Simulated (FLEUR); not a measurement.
**Anisotropy and exchange couplings of MnCl2 monolayer with FLEUR**

One state of MnCl2 monolayer is converged without symmetry. Force theorems then give its anisotropy and exchange couplings.

Program: FLEUR MaX-R8.1. Level of theory: LDA (VWN) with U = 2.4 eV on Mn d; all-electron FLAPW film, Dirac cores, scalar-relativistic bands. Results are calculated unless marked as measured.

## (1) The starting structure

The cell holds 3 atoms: 1 Mn and 2 Cl. Its edges and angles: a = 3.686 Å, b = 3.686 Å, c = 17.912 Å, α = 90.0°, β = 90.0°, γ = 120.0°. It derives from MnCl2. One layer cut from the bulk crystal, unrelaxed. Vacuum lies along c.

Structure file:

```
Mn Cl
1.0
     3.68600    0.00000    0.00000
    -1.84300    3.19217    0.00000
     0.00000    0.00000   17.91167
Mn Cl
1 2
Direct
  0.00000 0.00000 0.50000
  0.66667 0.33333 0.58128
  0.33333 0.66667 0.41872
```

## (2) Self-consistent state

The force theorems are single passes in this state's potential, so it has to be converged first. The U counters the self-interaction that shrinks the moments of a localised shell.

No symmetry is used, so that later steps may turn the spins freely; k and −k are joined. FLEUR takes the sheet as a true film: the images along c are dropped, heights are typed in bohr, and the vacuum on both sides is semi-infinite. inpgen writes inp.xml from crystal.txt; cutoffs, mixing, functional, smearing and local orbitals are then set in the file. The k list scf (kpts.xml, not shown) is a Γ-centred 6×6×1 mesh; where the ranks do not divide the number of points, some are split in two of half the weight.

Input file inp.xml:

```
<?xml version="1.0" encoding="UTF-8" standalone="no"?>
<fleurInput fleurInputVersion="0.39">
   <comment>
      MnCl2
   </comment>
   <calculationSetup>
      <cutoffs Kmax="4.1" Gmax="12.3" GmaxXC="12.3" numbands="0"/>
      <scfLoop itmax="130" minDistance="0.0001" maxIterBroyd="15" imix="Anderson" alpha="0.03" precondParam="0.0" spinf="2.0" sdNocoIR="T"/>
      <coreElectrons ctail="F" frcor="F" kcrel="0" coretail_lmax="0"/>
      <xcFunctional name="vwn" relativisticCorrections="F"/>
      <magnetism jspins="2" l_noco="F" l_ss="F">
         <qss>0.0 0.0 0.0</qss>
         <mtNocoParams l_mperp="F" l_mtNocoPot="F" l_relaxSQA="F" mag_mixing_scheme="0" mix_RelaxWeightOffD="1.0" l_constrained="F" mix_constr="1.0"/>
         <sourceFreeMag l_sourceFree="F" l_scaleMag="F" mag_scale="1.0"/>
      </magnetism>
      <soc l_soc="F" theta="0.0" phi="0.0" spav="F"/>
      <expertModes spex="0" secvar="F"/>
      <geometryOptimization l_f="F" forcealpha="1.0" forcemix="BFGS" epsdisp="0.00001" epsforce="0.00001"/>
      <ldaU l_linMix="F" mixParam="0.05" spinf="1.0"/>
   </calculationSetup>
   <cell>
      <bzIntegration valenceElectrons="29.0" mode="hist" fermiSmearingEnergy="0.0055124">
         <kPointListSelection listName="scf"/>
         <xi:include xmlns:xi="http://www.w3.org/2001/XInclude" href="kpts.xml"> </xi:include>
      </bzIntegration>
      <xi:include xmlns:xi="http://www.w3.org/2001/XInclude" href="sym.xml"> </xi:include>
      <filmLattice scale="1.0" dVac="9.96" dTilda="12.46">
         <bravaisMatrixFilm>
            <row-1>    6.9655308898504140    -0.0000000915572307</row-1>
            <row-2>   -3.4827653656322992     6.0323267472332702</row-2>
         </bravaisMatrixFilm>
         <vacuumEnergyParameters vacuum="1" spinUp="-.25" spinDown="-.25"/>
         <vacuumEnergyParameters vacuum="2" spinUp="-.25" spinDown="-.25"/>
      </filmLattice>
   </cell>
   <atomSpecies>
      <species name="Manganese 4.501" element="Mn" atomicNumber="25">
         <mtSphere radius="2.8" gridPoints="925" logIncrement="0.013"/>
         <atomicCutoffs lmax="10" lnonsphr="8"/>
         <electronConfig flipSpins="F">
            <coreConfig>(1s1/2) (2s1/2) (2p1/2) (2p3/2)</coreConfig>
            <valenceConfig>(3s1/2) (3p1/2) (3p3/2) (4s1/2) (3d3/2) (3d5/2)</valenceConfig>
            <stateOccupation state="(3d3/2)" spinUp="1.7505" spinDown="0.2495"/>
            <stateOccupation state="(3d5/2)" spinUp="3.0" spinDown="0.0"/>
         </electronConfig>
         <energyParameters s="4" p="4" d="3" f="4"/>
         <ldaU l="2" U="2.4" J="0.0" l_amf="F"/>
         <lo type="SCLO" l="0" n="3" eDeriv="0"/>
         <lo type="SCLO" l="1" n="3" eDeriv="0"/>
      </species>
      <species name="Chlorine (Cl)" element="Cl" atomicNumber="17">
         <mtSphere radius="1.83" gridPoints="605" logIncrement="0.019"/>
         <atomicCutoffs lmax="8" lnonsphr="6"/>
         <electronConfig flipSpins="F">
            <coreConfig>(1s1/2) (2s1/2) (2p1/2) (2p3/2)</coreConfig>
            <valenceConfig>(3s1/2) (3p1/2) (3p3/2)</valenceConfig>
            <stateOccupation state="(3p1/2)" spinUp="0.833333" spinDown="0.833333"/>
            <stateOccupation state="(3p3/2)" spinUp="1.666667" spinDown="1.666667"/>
         </electronConfig>
         <energyParameters s="3" p="3" d="3" f="4"/>
      </species>
   </atomSpecies>
   <atomGroups>
      <atomGroup species="Manganese 4.501">
         <filmPos label="                   1">.0000000000 .0000000000 .0000000000</filmPos>
         <force calculate="T" relaxXYZ="TTT"/>
         <nocoParams  alpha="0.0" beta="0.0"/>
      </atomGroup>
      <atomGroup species="Chlorine (Cl)">
         <filmPos label="                   2">-1.000/3.000 1.000/3.000 2.7511095346</filmPos>
         <force calculate="T" relaxXYZ="TTT"/>
         <nocoParams  alpha="0.0" beta="0.0"/>
      </atomGroup>
      <atomGroup species="Chlorine (Cl)">
         <filmPos label="                   3">1.000/3.000 -1.000/3.000 -2.7511095346</filmPos>
         <force calculate="T" relaxXYZ="TTT"/>
         <nocoParams  alpha="0.0" beta="0.0"/>
      </atomGroup>
   </atomGroups>
   <output dos="F" band="F" slice="F">
      <bandDOS minEnergy="-.5*Htr" maxEnergy="0.5*Htr" sigma="0.015" storeEVData="T"/>
      <plotting iplot="0" polar="F">
         <plot TwoD="T" vec1="  1.0  0.0  0.0" vec2="  0.0  1.0  0.0" vec3="  0.0  0.0  1.0" zero="  0.0  0.0 -0.5" file="plot"/>
      </plotting>
      <moessbauerParams electricFieldGradient="F" isomerShift="F" coreHyperfine="F" valenceHyperfine="F"/>
   </output>
</fleurInput>
```

Input file crystal.txt:

```
MnCl2
&input film=T cartesian=F /
3.68600020880  -0.00000004845  0.00000000000
-1.84300006244  3.19216984340  0.00000000000
0.00000000000  0.00000000000  1.00000000000
1.8897261246
1.0 1.0 1.0

3
25 0.00000000000  0.00000000000  0.00000000000 : 4.501
17 0.66666666667  0.33333333333  2.75110953463
17 0.33333333333  0.66666666667  -2.75110953463

&kpt div1=6 div2=6 div3=1 gamma=T /
```

Command:

```
> OMP_NUM_THREADS=1 inpgen -f crystal.txt -nosym -noco > inpgen.log  # inp.xml is then edited as shown
> OMP_NUM_THREADS=1 mpirun -n 2 fleur_MPI > fleur.log
```

The log of the run:

```text
Welcome to FLEUR        (www.flapw.de)
      MaX-Release 8.1          (www.max-centre.eu)

 ========== k-point set info ==========
 Selected k-point list: scf
 k-point list type: mesh
 0 x 0 x 0
 Number of k points: 20

 ------------Calculation Setup---------------------------
 Number of MPI-tasks      :            2
 Number of PE/node        :            2
 Number of OMP-threads    :            1
 k-points in parallel     :            2
 pe's per k-point         :            1
 No of k-point loops      :           10
 Eigenvalue solver        :       lapack
 Number of basis functions:          653
 Approximate size of matrices (H+S) per k-point:         0.013 GB
 --------------------------------------------------------
 no density matrix found ... skipping LDA+U
 Complex matrix made real
 Complex matrix made real
 Reset of history
 Iteration:     1   Distance:       6.04345453 me/bohr^3
 Iteration:     2   Distance:       5.91698201 me/bohr^3
 Iteration:     3   Distance:       5.66953660 me/bohr^3
 Iteration:     4   Distance:       3.06077749 me/bohr^3
 Iteration:     5   Distance:       2.07118934 me/bohr^3
 Iteration:     6   Distance:       1.25563291 me/bohr^3
 Iteration:     7   Distance:       0.33675406 me/bohr^3
 Iteration:     8   Distance:       0.24010810 me/bohr^3
 Iteration:     9   Distance:       0.04714944 me/bohr^3
 Iteration:    10   Distance:       0.05094618 me/bohr^3
 Iteration:    11   Distance:       0.01451470 me/bohr^3
 Iteration:    12   Distance:       0.00839172 me/bohr^3
 Iteration:    13   Distance:       0.00234734 me/bohr^3
 Iteration:    14   Distance:       0.00044817 me/bohr^3
 Iteration:    15   Distance:       0.00037065 me/bohr^3
 Iteration:    16   Distance:       0.00006285 me/bohr^3

 ********************************************************************
 Run finished successfully
 Stop message:
   all done
 ********************************************************************

--- out.xml (last complete iteration) ---
<iteration numberForCurrentRun="   16" overallNumber="   16">
         [... left out ...]
         <bandgap value="2.8769005235" units="eV"/>
         <sumValenceSingleParticleEnergies value="-27.2955772206" units="Htr"/>
         <FermiEnergy value="-0.2680938642" units="Htr"/>
         <valenceDensity>
            <mtCharges spin="1">
               <mtCharge atomType="1" total="9.4619066" s="1.2127171" p="3.2483625" d="4.9417598" f="0.0425832"/>
               <mtCharge atomType="2" total="2.2507197" s="0.7167119" p="1.5253551" d="0.0079701" f="0.0005767"/>
               <mtCharge atomType="3" total="2.2507197" s="0.7167119" p="1.5253551" d="0.0079701" f="0.0005767"/>
            </mtCharges>
            <mtCharges spin="2">
               <mtCharge atomType="1" total="4.7690394" s="1.1708709" p="3.2160109" d="0.3267179" f="0.0396916"/>
               <mtCharge atomType="2" total="2.1821039" s="0.7116801" p="1.4667394" d="0.0035607" f="0.0001037"/>
               <mtCharge atomType="3" total="2.1821039" s="0.7116801" p="1.4667394" d="0.0035607" f="0.0001037"/>
            </mtCharges>
            <spinDependentCharge spin="1" total="17.0000005" interstitial="2.8696634" mtSpheres="13.9633460" vacuum1="0.0834956" vacuum2="0.0834956"/>
            <spinDependentCharge spin="2" total="12.0000005" interstitial="2.7106631" mtSpheres="9.1332472" vacuum1="0.0780451" vacuum2="0.0780451"/>
            <totalCharge value="29.0000010055"/>
         </valenceDensity>
         [... left out ...]
         <allElectronCharges>
            <spinDependentCharge spin="1" total="32.0000005" interstitial="2.8699072" mtSpheres="28.9631022" vacuum1="0.0834956" vacuum2="0.0834956"/>
            <spinDependentCharge spin="2" total="27.0000005" interstitial="2.7109064" mtSpheres="24.1330039" vacuum1="0.0780451" vacuum2="0.0780451"/>
            <totalCharge value="59.0000010127"/>
         </allElectronCharges>
         <magneticMomentsInMTSpheres units="muBohr">
            <globalMagMoment atomType="1" vec="0.00000   0.00000   4.69287"/>
            <localMagMoment atomType="1" vec="0.00000   0.00000   4.69287"/>
            <globalMagMoment atomType="2" vec="0.00000   0.00000   0.06862"/>
            <localMagMoment atomType="2" vec="0.00000   0.00000   0.06862"/>
            <globalMagMoment atomType="3" vec="0.00000   0.00000   0.06862"/>
            <localMagMoment atomType="3" vec="0.00000   0.00000   0.06862"/>
         </magneticMomentsInMTSpheres>
         <moessbauerParams unitsHFF="kG" unitsIS="e/bohr^3" unitsEFG="Htr/bohr^2">
         </moessbauerParams>
         <totalEnergy value="    -2077.0355314053" units="Htr">
            <sumOfEigenvalues value="    -1215.9097294592">
               <coreElectrons value="-1188.6141522387"/>
               <valenceElectrons value="-27.2955772206"/>
            </sumOfEigenvalues>
            <densityCoulombPotentialIntegral value="-3173.1212388731"/>
            <densityEffectivePotentialIntegral value="-3310.5670365512"/>
            <chargeDenXCDenIntegral value="-103.9055558710"/>
            <FockExchangeEnergyValence value="0.0000000000"/>
            <FockExchangeEnergyCore value="0.0000000000"/>
            <atomTypeDependentContributions atomType="1">
               <electronNucleiInteractionDifferentMTs value="1381.0002357624"/>
               <MadelungTerm value="-1.3207605966"/>
            </atomTypeDependentContributions>
            <atomTypeDependentContributions atomType="2">
               <electronNucleiInteractionDifferentMTs value="540.6726008139"/>
               <MadelungTerm value="-8.8887442384"/>
            </atomTypeDependentContributions>
            <atomTypeDependentContributions atomType="3">
               <electronNucleiInteractionDifferentMTs value="540.6726008140"/>
               <MadelungTerm value="-8.8887442384"/>
            </atomTypeDependentContributions>
            <dftUCorrection value="-0.2170232740"/>
            <tkbTimesEntropy value="0.0000000000"/>
            <freeEnergy value="-2077.0355314053"/>
            <extrapolationTo0K value="-2077.0355314053"/>
         </totalEnergy>
         <ldaUDensityMatrix>
            <densityMatrixFor spin="1" atomType="1" uIndex="1" l="2" U="2.40000000" J="0.00000000">
               (+0.98591,+0.00000) (+0.00000,+0.00000) (+0.00000,+0.00000) (+0.00000,-0.02131) (+0.00000,+0.00000)
               (+0.00000,+0.00000) (+0.99934,+0.00000) (+0.00000,+0.00000) (+0.00000,+0.00000) (+0.00000,+0.02131)
               (+0.00000,+0.00000) (+0.00000,+0.00000) (+0.97124,+0.00000) (+0.00000,+0.00000) (+0.00000,+0.00000)
               (+0.00000,+0.02131) (+0.00000,+0.00000) (+0.00000,+0.00000) (+0.99934,+0.00000) (+0.00000,+0.00000)
               (+0.00000,+0.00000) (+0.00000,-0.02131) (+0.00000,+0.00000) (+0.00000,+0.00000) (+0.98591,+0.00000)
            </densityMatrixFor>
            <densityMatrixFor spin="2" atomType="1" uIndex="1" l="2" U="2.40000000" J="0.00000000">
               (+0.06173,+0.00000) (+0.00000,+0.00000) (+0.00000,+0.00000) (+0.00000,-0.05058) (+0.00000,+0.00000)
               (+0.00000,+0.00000) (+0.09035,+0.00000) (+0.00000,+0.00000) (+0.00000,+0.00000) (+0.00000,+0.05058)
               (+0.00000,+0.00000) (+0.00000,+0.00000) (+0.02255,+0.00000) (+0.00000,+0.00000) (+0.00000,+0.00000)
               (+0.00000,+0.05058) (+0.00000,+0.00000) (+0.00000,+0.00000) (+0.09035,+0.00000) (+0.00000,+0.00000)
               (+0.00000,+0.00000) (+0.00000,-0.05058) (+0.00000,+0.00000) (+0.00000,+0.00000) (+0.06173,+0.00000)
            </densityMatrixFor>
         </ldaUDensityMatrix>
         <ldaUDensityMatrixConvergence>
            <distance spin="1" distance="0.000000"/>
            <distance spin="2" distance="0.000005"/>
         </ldaUDensityMatrixConvergence>
         <densityConvergence units="me/bohr^3">
            <chargeDensity spin="1" distance="0.0000149813"/>
            <chargeDensity spin="2" distance="0.0000549494"/>
            <overallChargeDensity distance="0.0000628487"/>
            <spinDensity distance="0.0000503765"/>
         </densityConvergence>
      </iteration>
```

The job ended after 2.1 min (2 MPI ranks of Arm Neoverse V1, shared host; peak memory 0.92 GiB; 4.1 min of CPU time).

Spin moment in the muffin-tin sphere by atom:

```csv
atom,spin moment in the muffin-tin sphere (μB)
Mn1,4.69
Cl2,0.07
Cl3,0.07
```

This step gave:

```yaml
free_energy: -56519.0161 eV
program_s_band_gap_on_this_mesh_in_a_metal_only_a_level_spacing: 2.877 eV
magnetization: 5 μB
final_state: ferromagnetic
```

After 16 cycles the largest moment stands at 4.69 μB.

## (3) Energy against the direction of the moments

Anisotropy is a small difference, so it is taken from sums over occupied states at a frozen potential, where most errors cancel.

One pass with spin–orbit coupling for each direction, from the saved density. Inversion lets half of the mesh serve, which the program's warning doesn't know. The k list mae (kpts.xml, not shown) is a Γ-centred 10×10×1 mesh.

inp.xml, as its differences from that of step 2:

```diff
@@ -6,4 +6,4 @@
    <calculationSetup>
-      <cutoffs Kmax="4.1" Gmax="12.3" GmaxXC="12.3" numbands="0"/>
-      <scfLoop itmax="130" minDistance="0.0001" maxIterBroyd="15" imix="Anderson" alpha="0.03" precondParam="0.0" spinf="2.0" sdNocoIR="T"/>
+      <cutoffs Kmax="4.1" Gmax="12.3" GmaxXC="12.3" numbands="101"/>
+      <scfLoop itmax="1" minDistance="0.0001" maxIterBroyd="15" imix="Anderson" alpha="0.03" precondParam="0.0" spinf="2.0" sdNocoIR="T"/>
       <coreElectrons ctail="F" frcor="F" kcrel="0" coretail_lmax="0"/>
@@ -15,3 +15,3 @@
       </magnetism>
-      <soc l_soc="F" theta="0.0" phi="0.0" spav="F"/>
+      <soc l_soc="T" theta="0.0" phi="0.0" spav="F"/>
       <expertModes spex="0" secvar="F"/>
@@ -22,3 +22,3 @@
       <bzIntegration valenceElectrons="29.0" mode="hist" fermiSmearingEnergy="0.0055124">
-         <kPointListSelection listName="scf"/>
+         <kPointListSelection listName="mae"/>
          <xi:include xmlns:xi="http://www.w3.org/2001/XInclude" href="kpts.xml"> </xi:include>
@@ -86,2 +86,5 @@
    </output>
+   <forceTheorem>
+      <MAE theta="0.0 1.5707963 1.5707963 0.5235988 1.0471976" phi="0.0 0.0 1.5707963 0.0 0.0"/>
+   </forceTheorem>
 </fleurInput>
```

Command:

```
> OMP_NUM_THREADS=1 mpirun -n 2 fleur_MPI -warn_only > fleur.log
```

The log of the run:

```text
[banner, memory and clock lines left out]
Welcome to FLEUR        (www.flapw.de)
      MaX-Release 8.1          (www.max-centre.eu)
************FLEUR-Warning*****************
Error message: k-point set is not compatible to missing time-reversal symmetry in calculation.
Error occurred in subroutine: gen_bz
Error from PE:0/2
Other PEs with error messages:
     1-k-point set is not compatible to missing time-reversal symmetry in calculation.
*****************************************

 ========== k-point set info ==========
 Selected k-point list: mae
 k-point list type: mesh
 0 x 0 x 0
 Number of k points: 52

************FLEUR-Warning*****************
Error message: k-point set is not compatible to missing time-reversal symmetry in calculation.
Error occurred in subroutine: gen_bz
Error from PE:1/2
*****************************************
 [... set-up left out ...]
 ********************************************************************
 Run finished successfully
 Stop message:
   Forcetheorem MAE
 ********************************************************************

--- out.xml (force theorem) ---
<Forcetheorem_MAE Angles="5" units="Htr">
            <Angle theta="0.0000000" phi="0.0000000" ev-sum="-27.295980404"/>
            <Angle theta="1.5707963" phi="0.0000000" ev-sum="-27.295980063"/>
            <Angle theta="1.5707963" phi="1.5707963" ev-sum="-27.295980063"/>
            <Angle theta="0.5235988" phi="0.0000000" ev-sum="-27.295980319"/>
            <Angle theta="1.0471976" phi="0.0000000" ev-sum="-27.295980149"/>
         </Forcetheorem_MAE>
```

Wall time 1.8 min (2 MPI ranks); peak memory 0.53 GiB.

Anisotropy energies, by row:

| axis | x | y | z | band energy less the first axis' (meV a cell) |
| --- | --- | --- | --- | --- |
| z | 0 | 0 | 1 | 0 |
| x | 1 | 0 | 0 | 0.009279 |
| y | 0 | 1 | 0 | 0.009279 |
| 30 degrees from z toward x | 0.5 | 0 | 0.866 | 0.002313 |
| 60 degrees from z toward x | 0.866 | 0 | 0.5 | 0.006939 |

Shape anisotropy is not in these numbers.

(Continued in part 2 of 2.)

[Logs and program files are shortened in this print: banners, set-up blocks, solver, clock and traceback lines can be left out without a mark of their own.]

[Logs are printed without paths, hosts, clocks, repeated set-up lines and the standing remarks that a program may print on its own settings, such as how far it seeks lower states.]

[Hosts, paths, dates, database ids (printed as entryN), source tags and the programs' standing remarks are cut or masked in the printed files.]

[Where a cell is said to come from a database of computed structures, the database is the Materials Project.]
